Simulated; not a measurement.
# MoSO (2H monolayer (Janus)): band gap by G0W0 on PBE

Wanted: the gap of MoSO (2H monolayer (Janus)) with a many-body correction, and the time that it takes.

Main program and level: unnamed code; PBE, then G0W0 on it, plane waves, PAW.

### 1. The structure

The cell holds 3 atoms: 1 Mo, 1 O and 1 S. Cell: a = 3.151 Å, b = 3.151 Å, c = 33.400 Å, α = 90.0°, β = 90.0°, γ = 120.0°. Vacuum lies along c.

The start is a generated structure, not a measured one. The Coulomb interaction is cut off across the vacuum.

### 2. Relaxing the structure

The structure is relaxed first.

This step: DFT, PBE, plane waves, PAW; PAW set soft_1.

The input, input.yaml:

```yaml
crystal:
  lattice:
    - [3.15060965, 0.0, 0.0]
    - [-1.575304825, 2.7285079943, 0.0]
    - [0.0, 0.0, 33.4]
  atoms:
    - { symbol: Mo, position: [0.3333333333, 0.6666666667, 0.5] }
    - { symbol: O, position: [0.6666666667, 0.3333333333, 0.5460506857] }
    - { symbol: S, position: [0.6666666667, 0.3333333333, 0.4539493143] }
  periodic: [true, true, false]
kpoints:
  mp_grid: { grid: [9, 9, 1] }
hamiltonian:
  xc: pbe
  pseudopotentials: { kind: paw, paw: { folder: soft_1 } }
scf:
  occupations: { method: fermi_dirac, width: 0.02 }
relax:
  f_tol: 0.01
  max_steps: 100
  cell: {}
```

Command:

```sh
dft run input.yaml --threads 4 --pin off --max-ram 17510MiB --backend cpu --events-out ev --progress --plain --runs-dir out
```

Numbers of over 12 decimals in the logs are rounded to 6 here.

Log:

```text
Engine: dft, aarch64-unknown-linux-gnu
Pseudopotentials: kind: paw
Pseudopotential: Mo, paw, valence charge 14, recommended cutoff 420 eV (normal), soft_1/Mo.paw
Pseudopotential: O, paw, valence charge 6, recommended cutoff 420 eV (normal), soft_1/O.paw
Pseudopotential: S, paw, valence charge 6, recommended cutoff 420 eV (normal), soft_1/S.paw
Functional definition: PBE
  parameter kappa = 0.804
  parameter beta = 0.066725
  exchange = pbe_x(kappa = kappa, mu = beta*pi^2/3)
  correlation = pbe_c(beta = beta)
Crystal: 3 atoms, lattice volume = 287.122 Å³
Basis set: ecut = 420 eV, 5571 PW (Γ), exchange–correlation on 48×48×450 points (8 copies of the dense FFT grid, shifted against one another)
Bands: 17, of which v1, the nominal top of the filled ones, is band 13 counted from 1 (12 counted from 0)
Symmetry: 6 space group operations
Space group: P3m1 (ITA 156), of the structure as read, at distance tolerance 6.6e-5 Å
k-points: 12 of 81 (time reversal used)
Non-local potential: Mo, projectors of the file, l = 0: 3, l = 1: 2, l = 2: 2, l = 3: 1
Non-local potential: O, projectors of the file, l = 0: 2, l = 1: 2, l = 2: 1
Non-local potential: S, projectors of the file, l = 0: 2, l = 1: 2, l = 2: 1
PAW form: soft (Blöchl's): semilocal exchange-correlation on the pseudo side does not see the compensation charge
PAW one-centre angular grid: Mo, 590 points (default); XC on 64 Gauss nodes
PAW one-centre angular grid: O, 110 points (default); XC on 64 Gauss nodes
PAW one-centre angular grid: S, 110 points (default); XC on 64 Gauss nodes
Initial density: superposition of atomic densities (neutral atoms: chi_scale 0, normalization atom)
Initial wavefunctions: pseudopotential atomic-orbital guess
Functional: x = pbe(κ = 0.804, μ = 0.219515), c = pbe(β = 0.066725)
SCF iter   1: F=—  HF=-6429.519053 eV  |F-HF|=—  |Δ(HF+E_count)|=         —  Δρ=6.75e-2  dr2=2.28e1  ethr=3.10e-3  ⟨swp⟩=17.1  Hψ=2178  notcnv=0
preconditioner: auto → Resta (q_TF=auto, 1.828 Å⁻¹)  ε∞=1.9  [insulator: Δε(μ)=1.097 eV  Ē_g=9.760 eV  σ=0.020 eV  W_gap=1.00  n_scr=18 (ndim 8)  ℏωp=9.3 eV  f_vac=0.797  D(μ)=0.00/eV (n_scr^D=0)  ε∞_Penn≈1.9  vacuum switching on, ρ_ref=6.9e-3 e/Å³]
SCF iter   2: F=—  HF=-6439.420232 eV  |F-HF|=—  |Δ(HF+E_count)|=    9.90e0  Δρ=1.85e-1  dr2=2.53e2  ethr=3.10e-3  ⟨swp⟩=6.9  Hψ=944  notcnv=0  recentre
preconditioner: auto → LDOS  [metal: Δε(μ)=0.104 eV  Ē_g=8.119 eV  σ=0.020 eV  W_gap=0.50  n_scr=18 (ndim 8)  ℏωp=9.3 eV  f_vac=0.804  D(μ)=5.72/eV (n_scr^D=20)  β→1.0]
SCF iter   3: F=—  HF=-6427.070383 eV  |F-HF|=—  |Δ(HF+E_count)|=    1.23e1  Δρ=4.26e-2  dr2=1.08e1  ethr=3.10e-3  ⟨swp⟩=5.4  Hψ=831  notcnv=0  defer=1
SCF iter   4: F=—  HF=-6425.924249 eV  |F-HF|=—  |Δ(HF+E_count)|=    1.15e0  Δρ=1.69e-2  dr2=5.17e0  ethr=3.10e-3  ⟨swp⟩=4.6  Hψ=682  notcnv=0
SCF iter   5: F=—  HF=-6425.526625 eV  |F-HF|=—  |Δ(HF+E_count)|=   3.98e-1  Δρ=7.74e-3  dr2=2.93e-1  ethr=3.10e-3  ⟨swp⟩=4.0  Hψ=457  notcnv=0
SCF iter   6: F=—  HF=-6425.535606 eV  |F-HF|=—  |Δ(HF+E_count)|=   8.98e-3  Δρ=6.20e-3  dr2=4.98e-1  ethr=1.13e-3  ⟨swp⟩=4.0  Hψ=562  notcnv=0
SCF iter   7: F=—  HF=-6425.498843 eV  |F-HF|=—  |Δ(HF+E_count)|=   3.68e-2  Δρ=3.14e-3  dr2=1.21e-1  ethr=1.13e-3  ⟨swp⟩=2.1  Hψ=321  notcnv=0
SCF iter   8: F=—  HF=-6425.490723 eV  |F-HF|=—  |Δ(HF+E_count)|=   8.12e-3  Δρ=1.14e-3  dr2=1.39e-2  ethr=4.64e-4  ⟨swp⟩=2.2  Hψ=294  notcnv=0
SCF iter   9: F=—  HF=-6425.491214 eV  |F-HF|=—  |Δ(HF+E_count)|=   4.91e-4  Δρ=6.29e-4  dr2=1.93e-3  ethr=5.33e-5  ⟨swp⟩=3.2  Hψ=436  notcnv=0
SCF iter  10: F=—  HF=-6425.491000 eV  |F-HF|=—  |Δ(HF+E_count)|=   2.15e-4  Δρ=1.50e-4  dr2=6.36e-5  ethr=7.42e-6  ⟨swp⟩=3.2  Hψ=403  notcnv=0
SCF iter  11: F=—  HF=-6425.490880 eV  |F-HF|=—  |Δ(HF+E_count)|=   1.19e-4  Δρ=4.35e-5  dr2=1.25e-5  ethr=2.45e-7  ⟨swp⟩=4.0  Hψ=451  notcnv=0
SCF iter  12: F=—  HF=-6425.490881 eV  |F-HF|=—  |Δ(HF+E_count)|=   1.29e-6  Δρ=1.09e-5  dr2=2.11e-6  ethr=4.80e-8  ⟨swp⟩=1.9  Hψ=287  notcnv=0
SCF iter  13: F=-6425.490882 eV  HF=-6425.490882 eV  |F-HF|=3.35e-9  |Δ(HF+E_count)|=   2.03e-7  Δρ=5.70e-6  dr2=7.01e-8  ethr=3.85e-10  ⟨swp⟩=7.0  Hψ=1332  notcnv=0
SCF 1 converged in 13 iterations: F = -6425.490882 eV  dr2 = 7.01e-8
  greatest PAW one-centre occupation: 0.999 electrons in one spin orbital (limit 2), on the Mo atom at site 0 (counted from 0), in its partial waves of l = 0
relax step   1: F+E_penalty+E_count = -6425.49088164 eV  Δ(F+E_penalty+E_count) = +0.000e0 eV  max|allowed force component| = 5.154e0 eV/Å  Δτ_max = 0.0000 Å  P = -9.554 N/m  Ω = 287.122 Å³  fix = [c, alpha, beta]  reactions: c -0.000 N/m  (13 SCF iters, dr2 threshold 1.00e-7 eV, accepted)
[... from here on, the SCF cycles and remarks between the steps are left out ...]
relax step   2: F+E_penalty+E_count = -6426.72006272 eV  Δ(F+E_penalty+E_count) = -1.229e0 eV  max|allowed force component| = 1.507e0 eV/Å  Δτ_max = 0.1974 Å  P = -9.780 N/m  Ω = 283.722 Å³  energy of the carried Pulay correction = +5.951e-4 eV  fix = [c, alpha, beta]  reactions: c -0.000 N/m  (9 SCF iters, dr2 threshold 3.00e-7 eV, accepted)
relax step   3: F+E_penalty+E_count = -6426.77031760 eV  Δ(F+E_penalty+E_count) = -5.025e-2 eV  max|allowed force component| = 1.354e0 eV/Å  Δτ_max = 0.0068 Å  P = -8.988 N/m  Ω = 281.681 Å³  energy of the carried Pulay correction = +9.558e-4 eV  fix = [c, alpha, beta]  reactions: c -0.000 N/m  (7 SCF iters, dr2 threshold 3.00e-7 eV, accepted)
relax step   4: F+E_penalty+E_count = -6426.96994186 eV  Δ(F+E_penalty+E_count) = -1.996e-1 eV  max|allowed force component| = 9.297e-1 eV/Å  Δτ_max = 0.0361 Å  P = +2.856 N/m  Ω = 254.625 Å³  energy of the carried Pulay correction = +5.995e-3 eV  fix = [c, alpha, beta]  reactions: c +0.000 N/m  (9 SCF iters, dr2 threshold 3.00e-7 eV, accepted)
relax step   5: F+E_penalty+E_count = -6426.99355427 eV  Δ(F+E_penalty+E_count) = -2.361e-2 eV  max|allowed force component| = 3.091e-1 eV/Å  Δτ_max = 0.0232 Å  P = -0.376 N/m  Ω = 261.436 Å³  energy of the carried Pulay correction = +4.679e-3 eV  fix = [c, alpha, beta]  reactions: c -0.000 N/m  (7 SCF iters, dr2 threshold 3.00e-7 eV, accepted)
relax step   6: F+E_penalty+E_count = -6426.99540578 eV  Δ(F+E_penalty+E_count) = -1.852e-3 eV  max|allowed force component| = 3.896e-2 eV/Å  Δτ_max = 0.0067 Å  P = -0.060 N/m  Ω = 260.649 Å³  energy of the carried Pulay correction = +4.830e-3 eV  fix = [c, alpha, beta]  reactions: c -0.000 N/m  (6 SCF iters, dr2 threshold 3.00e-7 eV, accepted)
relax step   7: F+E_penalty+E_count = -6426.99546597 eV  Δ(F+E_penalty+E_count) = -6.019e-5 eV  max|allowed force component| = 5.468e-4 eV/Å  Δτ_max = 0.0008 Å  P = -0.003 N/m  Ω = 260.501 Å³  energy of the carried Pulay correction = +4.858e-3 eV  fix = [c, alpha, beta]  reactions: c -0.000 N/m  (5 SCF iters, dr2 threshold 9.49e-8 eV, accepted)
relax step   8: F+E_penalty+E_count = -6426.99275213 eV  Δ(F+E_penalty+E_count) = +2.714e-3 eV  max|allowed force component| = 1.144e-3 eV/Å  Δτ_max = 0.0000 Å  P = -0.077 N/m  Ω = 260.501 Å³  fix = [c, alpha, beta]  reactions: c -0.000 N/m  stress off target by 7.73e-2 N/m on what of the cell is left free  SCF on the basis re-selected at this cell (its energy is not comparable with the rows above)  (9 SCF iters)
relax step   9: F+E_penalty+E_count = -6426.99279730 eV  Δ(F+E_penalty+E_count) = -4.517e-5 eV  max|allowed force component| = 5.976e-5 eV/Å  Δτ_max = 0.0003 Å  P = -0.003 N/m  Ω = 260.330 Å³  energy of the carried Pulay correction = +3.242e-5 eV  fix = [c, alpha, beta]  reactions: c -0.000 N/m  (5 SCF iters, dr2 threshold 8.73e-9 eV, accepted)
relax step  10: F+E_penalty+E_count = -6426.99275036 eV  Δ(F+E_penalty+E_count) = +4.695e-5 eV  max|allowed force component| = 4.878e-5 eV/Å  Δτ_max = 0.0000 Å  P = -0.003 N/m  Ω = 260.330 Å³  fix = [c, alpha, beta]  reactions: c -0.000 N/m  stress off target by 3.20e-3 N/m on what of the cell is left free  SCF on the basis re-selected at this cell (its energy is not comparable with the rows above)  (8 SCF iters)
basis re-selected at this cell: Δ(F+E_penalty+E_count) = +4.695e-5 eV, ΔP = -0.001 N/m vs the last step (what re-selecting the basis moved, of the pressure what is left beyond the Pulay correction that the steps carried, after the strain that the cell walked since its last selection, with what the two solves' SCF thresholds leave and, on support functions, any second-order correction that the steps lacked; it is no m [...]
SCF converged after 8 iterations
Free energy (F): -6426.992750 eV
Harris-Foulkes:  -6426.992750 eV  (|F-HF|=4.82e-11)
Internal energy: -6426.992750 eV  (E = F + TS)
E sigma→0 (E₀):  -6426.992750 eV
Fermi energy:    -5.260747 eV
--- Per-component energies (eV) ---
  E_band       = -610.374730
  E_kinetic    = 695.030562
  E_local      = -57329.093756  (includes V_loc(G=0)·N_el)
  E_nonlocal   = 233.638121
  E_hartree    = 28197.115794
  E_xc         = -336.587041
  E_vxc        = -393.600590  (∫ρ·V_xc dr)
  E_paw        = -3981.606454  (= ΣΔE_a)
  E_vpaw       = -210.581377  (= ΣTr[D̂ρ^β])
  E_aug_tail   = 0.000820  (compensation charges beyond the density's cutoff)
  E_ewald      = 26094.509205
  E_smearing   = -0.000000  (= −TS)
  E_closure    = -0.000000  (closes the sum)
  Σ components = -6426.992750   (vs F -6426.992750, Δ=0.00e0)
--- Forces (eV/Å), atoms counted from 1 ---
  atom   1  Mo    -0.00000000     0.00000000    -0.00004866
  atom   2  O     -0.00000000     0.00000000     0.00003107
  atom   3  S     -0.00000000     0.00000000     0.00001794
  max |Σ_I F_I| component: 3.50e-7 eV/Å
--- 2D stress c σ (N/m, compression-positive) ---
       -0.003201      -0.000000      -0.000000
       -0.000000      -0.003201      -0.000000
       -0.000000      -0.000000      -0.000000
  P = ½ c Tr σ = -0.0032 N/m
--- Relaxed structure (8 steps of the walk, 8 accepted, 2 SCFs on fresh bases) ---
  F+E_penalty+E_count = -6426.99275036 eV   max|allowed force component| = 4.878e-5 eV/Å   (the final SCF, on the basis selected at the relaxed cell)
  cell:  # Å, volume = 260.3298 Å³
    - [3.000015, 0, 0]
    - [-1.500007, 2.598089, 0]
    - [0, 0, 33.4]
  atoms:
    - { symbol: Mo, position: [0.333333, 0.666667, 0.504790] }
    - { symbol: O, position: [0.666667, 0.333333, 0.539185] }
    - { symbol: S, position: [0.666667, 0.333333, 0.456025] }
```

It took 17 s on 4 threads of Arm Neoverse V2, shared host; peak memory 0.53 GiB.

Relaxation path:

| step | energy less that of the first step (eV) | largest force component (eV/Å) | volume (Å³) |
| --- | --- | --- | --- |
| 1 | 0.0000 | 5.1544 | 287.12 |
| 2 | -1.2292 | 1.5075 | 283.72 |
| 3 | -1.2794 | 1.3544 | 281.68 |
| 4 | -1.4791 | 0.9297 | 254.62 |
| 5 | -1.5027 | 0.3091 | 261.44 |
| 6 | -1.5045 | 0.0390 | 260.65 |
| 7 | -1.5046 | 0.0005 | 260.50 |
| 8* | -1.5019 | 0.0011 | 260.50 |
| 9 | -1.5019 | 0.0001 | 260.33 |
| 10* | -1.5019 | 0.0000 | 260.33 |

Relaxation steps marked * repeat the geometry before them on a plane-wave basis chosen anew for their cell, so energy and pressure can jump there.

The run keeps the 6 symmetry operations that it works with, so distortions that break them were not tested.

| cell as run | before | after | change |
| --- | --- | --- | --- |
| a (Å) | 3.151 | 3.000 | -4.8 % |
| b (Å) | 3.151 | 3.000 | -4.8 % |

The atoms that moved most (Å, along periodic axes as changes of fractional coordinates times the final cell, across vacuum about the mean position):

| atom | dx | dy | dz | length |
| --- | --- | --- | --- | --- |
| O2 | 0.000 | 0.000 | -0.229 | 0.229 |
| Mo1 | 0.000 | 0.000 | 0.160 | 0.160 |
| S3 | 0.000 | 0.000 | 0.069 | 0.069 |

Final coordinates:

```
Mo O S
1.0
     3.00001    0.00000    0.00000
    -1.50001    2.59809    0.00000
     0.00000    0.00000   33.40000
Mo O S
1 1 1
Direct
  0.33333 0.66667 0.50479
  0.66667 0.33333 0.53918
  0.66667 0.33333 0.45603
```

### 3. Bands along the symmetry lines

Levels along a band path and on the mesh show where this functional puts the band edges.

The cell differs from the one that the last finished run ended in (c 33.400 → 28.800 Å).

The input, input.yaml:

```yaml
crystal:
  lattice:
    - [3.0000149636, 0.0, 0.0]
    - [-1.5000074818, 2.5980891702, 0.0]
    - [0.0, 0.0, 28.8]
  atoms:
    - { symbol: Mo, position: [0.3333333333, 0.6666666667, 0.5083329186] }
    - { symbol: O, position: [0.6666666667, 0.3333333333, 0.5482210235] }
    - { symbol: S, position: [0.6666666667, 0.3333333333, 0.4517789765] }
  periodic: [true, true, false]
kpoints:
  mp_grid: { grid: [9, 9, 1] }
  band_path:
    path:
      - [0, 0, 0]
      - [0.5, 0, 0]
      - [0.3333333333333, 0.3333333333333, 0]
      - [0, 0, 0]
    npoints: 10
hamiltonian:
  xc: pbe
  pseudopotentials: { kind: paw, paw: { folder: soft_1 } }
scf:
  occupations: { method: fermi_dirac, width: 0.02 }
  n_extra_bands: 5
output:
  eigenvalues: true
  forces: true
  stress: true
  write_density: true
  write_potential: true
  elf: true
  volumetric_format: npy
```

Log:

```text
[...]
Crystal: 3 atoms, lattice volume = 224.476 Å³
Basis set: ecut = 420 eV, 4249 PW (Γ), exchange–correlation on 48×48×400 points (8 copies of the dense FFT grid, shifted against one another)
Bands: 18, of which v1, the nominal top of the filled ones, is band 13 counted from 1 (12 counted from 0)
Symmetry: 6 space group operations
[...]
k-points: 12 of 81 (time reversal used)
[...]
SCF iter   1: F=—  HF=-6430.268215 eV  |F-HF|=—  |Δ(HF+E_count)|=         —  Δρ=7.08e-2  dr2=1.43e1  ethr=3.10e-3  ⟨swp⟩=16.8  Hψ=2364  notcnv=0
[...]
SCF iter  11: F=-6426.992737 eV  HF=-6426.992737 eV  |F-HF|=1.92e-8  |Δ(HF+E_count)|=   1.81e-7  Δρ=5.91e-6  dr2=5.31e-8  ethr=3.85e-10  ⟨swp⟩=30.8  Hψ=2941  notcnv=0
SCF 1 converged in 11 iterations: F = -6426.992737 eV  dr2 = 5.31e-8
[...]
NSCF: frozen V_eff on 31 k-points
WARN: The output density's exchange-correlation potential varies sharply where the density is thin. Do not read a vacuum level from v_tot or v_xc, or from such a field of the output density. On a cell that repeats whose density bears no net charge and no dipole along the vacuum's axis use v_es (v_loc + v_h of the components); under efield.dipole_correction with no amplitude use v_es + v_field, which holds any externa [...]
SCF converged after 11 iterations
Free energy (F): -6426.992737 eV
[...]
Internal energy: -6426.992737 eV  (E = F + TS)
E sigma→0 (E₀):  -6426.992737 eV
Fermi energy:    -5.260533 eV
[...]
--- Forces (eV/Å), atoms counted from 1 ---
  atom   1  Mo    -0.00000000    -0.00000000    -0.00013884
  atom   2  O      0.00000000    -0.00000000     0.00009535
  atom   3  S     -0.00000000    -0.00000000    -0.00000475
  max |Σ_I F_I| component: 4.82e-5 eV/Å
--- 2D stress c σ (N/m, compression-positive) ---
       -0.002765       0.000000       0.000000
       -0.000000      -0.002765      -0.000000
        0.000000       0.000000       0.000000
  P = ½ c Tr σ = -0.0028 N/m
--- Band table (eV; the first three rows and the last of 12) ---
  k-point 0: bands = [... 9 lower, -9.0329, -8.0058, -8.0058, -5.7974, -3.7565, -3.7565, -3.1667, -3.1667, ... 1 higher]
  k-point 1: bands = [... 9 lower, -9.1391, -8.2193, -8.1751, -6.0317, -3.8541, -3.7084, -3.4874, -3.0407, ... 1 higher]
  k-point 2: bands = [... 9 lower, -9.8557, -8.4209, -8.3562, -6.7236, -4.1232, -3.8311, -3.3201, -2.5294, ... 1 higher]
  k-point 11: bands = [... 9 lower, -10.5553, -9.6032, -8.8161, -6.8374, -4.7098, -3.0239, -2.5180, -1.8240, ... 1 higher]
```

Elapsed: 4 s, on 4 threads; peak memory 0.49 GiB.

In the SCF lines HF is the Harris–Foulkes energy and dr2 the Hartree energy of the density residual, in eV; the loop may stop once dr2 is under the threshold and the program's other checks hold. Hψ counts applications of the Hamiltonian.

Numbers from this step:

```yaml
filled_bands: 13
gap: 1.088 eV
valence_top_at: Γ
conduction_bottom_at: K
least_direct_gap: 2.041 eV
cell_height: 28.80 Å
thickness_between_outer_atoms: 2.778 Å
ionisation_potential_top_face: 6.680 eV
electron_affinity_top_face: 5.592 eV
```

Over mesh and path the gap is 1.088 eV, from k = Γ to k = (0.333, 0.333, 0.000). The least direct gap found is 2.041 eV, at k = Γ. The program's warnings for this run: xc potential rough in thin density.

Electronic bands along the path, in eV, zero at the top of the highest nominally filled band:

| point | band 10 | band 11 | band 12 | band 13 | band 14 | band 15 | band 16 | band 17 |
| --- | --- | --- | --- | --- | --- | --- | --- | --- |
| Γ | -3.24 | -2.21 | -2.21 | 0.00 | 2.04 | 2.04 | 2.63 | 2.63 |
| halfway | -4.29 | -2.66 | -2.55 | -1.10 | 1.66 | 1.94 | 2.59 | 3.41 |
| M | -4.85 | -2.81 | -2.15 | -1.12 | 1.94 | 2.12 | 3.20 | 3.97 |
| halfway | -4.26 | -3.33 | -2.85 | -1.04 | 1.51 | 2.53 | 3.38 | 3.60 |
| K | -4.76 | -3.81 | -3.02 | -1.04 | 1.09 | 2.77 | 3.28 | 3.97 |
| halfway | -4.11 | -3.17 | -2.45 | -1.19 | 1.52 | 2.12 | 2.48 | 3.62 |
| Γ | -3.24 | -2.21 | -2.21 | 0.00 | 2.04 | 2.04 | 2.63 | 2.63 |

ELF in the ca plane at fractional y = 0.333, with atoms of O and S within 0.2 Å of it. It is the smooth field of the valence electrons, not physical close to the nuclei.

Ten even steps from '0' (0.00) to '9' (0.95), each cell a mean:
```
00000000000000147898886212577642000000000000
00000000000001479994267315778874100000000000
00000000000002579981047325747974100000000000
00000000000001379995477314778863100000000000
00000000000000136888885212477641000000000000
00000000000000001345542232122100000000000000
00000000000000000011211243100000000000000000
00000000000000002356652232123210000000000000
```
Columns run along c (16.0 Å, from fractional 0.20 to 0.76 of the cell), rows up along a (3.0 Å). Atoms in or near the plane, at fractional coordinates: O at (0.55, 0.67), S at (0.45, 0.67).

Electrostatic potential energy in the ca plane at fractional y = 0.333, with atoms of O and S within 0.2 Å of it. With pseudopotentials it is smooth inside the atoms' cores, unlike the true potential.

Values in eV, 5 rows by 16 columns, each cell a mean:
```
 -1  -1  -1  -1  -3 -26 -23 -10 -21  -4   1   1   1   1   1   1
 -1  -1  -1  -1  -3 -37 -32  -7 -40 -12   1   1   1   1   1   1
 -1  -1  -1  -1  -3 -27 -23 -10 -22  -4   1   1   1   1   1   1
 -1  -1  -1  -1  -2  -6 -10 -24  -8   0   1   1   1   1   1   1
 -1  -1  -1  -1  -2  -5  -9 -24  -8   0   1   1   1   1   1   1
```
Columns run along c (16.0 Å, from fractional 0.25 to 0.81 of the cell; values clipped at the 3rd and 97th percentile), rows up along a (3.0 Å). Atoms in or near the plane, at fractional coordinates: O at (0.55, 0.67), S at (0.45, 0.67).

(Continued in part 2 of 2.)

[Paths, hosts, dates, memory and timing lines, banners, echoed tables and standing remarks are left out of the program output.]

[Logs are printed without paths, hosts, clocks, repeated set-up lines and the standing remarks that a program may print on its own settings, such as how far it seeks lower states.]

[Runs of the session that timed out or met a known fault of the program may be left out.]

[Cells called generated may have been cut or substituted from an entry of the Crystallography Open Database or the Materials Project.]

[Hosts, paths, dates, database ids (printed as entryN), source tags and the programs' standing remarks are cut or masked in the printed files.]
